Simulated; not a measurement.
Records of electronic-structure calculations.

```cif
data_as
_symmetry_space_group_name_H-M 'P 1'
_symmetry_Int_Tables_number 1
_cell_length_a 3.5798
_cell_length_b 3.5798
_cell_length_c 23.7811
_cell_angle_alpha 90.000
_cell_angle_beta 90.000
_cell_angle_gamma 120.000
_cell_volume 263.93
loop_
_atom_site_label
_atom_site_type_symbol
_atom_site_fract_x
_atom_site_fract_y
_atom_site_fract_z
_atom_site_occupancy
As1 As 0.66667 0.33333 0.37845 1
As2 As 0.33333 0.66667 0.43712 1
As3 As 0.66667 0.33333 0.56288 1
As4 As 0.33333 0.66667 0.62155 1
_calc_subject 'Arsenene bilayer (AA) in a perpendicular field'
_calc_method 'plane-wave DFT, PBE-D3(BJ), built-in PAW (and 3 further levels or steps)'
_calc_program 'unnamed code'
_calc_settings_of_one_run 'cutoff 420 eV, 18×18×1 k-mesh, smearing width 0.05 eV, 2 layers, stack arsenene bilayer (AA)'
_calc_cost '13 runs, 4.8 min in all on 4 threads of Arm Neoverse V2, shared host (the runs of this entry)'
_calc_notes 'The program’s warnings: xc potential rough in thin density. Semilocal functionals give gaps that are too small, and excitons are not included. The field series itself is without spin-orbit coupling.'
_calc_gap_without_field '0.712 eV'
_calc_ionisation_energy_upper_face '4.84 eV'
_calc_electron_affinity_upper_face '4.13 eV'
_calc_equivalent_conductor_thickness_atoms_held '8.00 Å'
_calc_equivalent_conductor_thickness_atoms_relaxed '8.00 Å'
```

[Logs are printed without paths, hosts, clocks, repeated set-up lines and the standing remarks that a program may print on its own settings, such as how far it seeks lower states.]

[Hosts, paths, dates, database ids (printed as entryN), source tags and the programs' standing remarks are cut or masked in the printed files.]

[Maps of the electrostatic potential energy from the program leave out the sawtooth potential of an applied field or a dipole correction, so their vacuum need not be flat; planar profiles and work functions include it.]
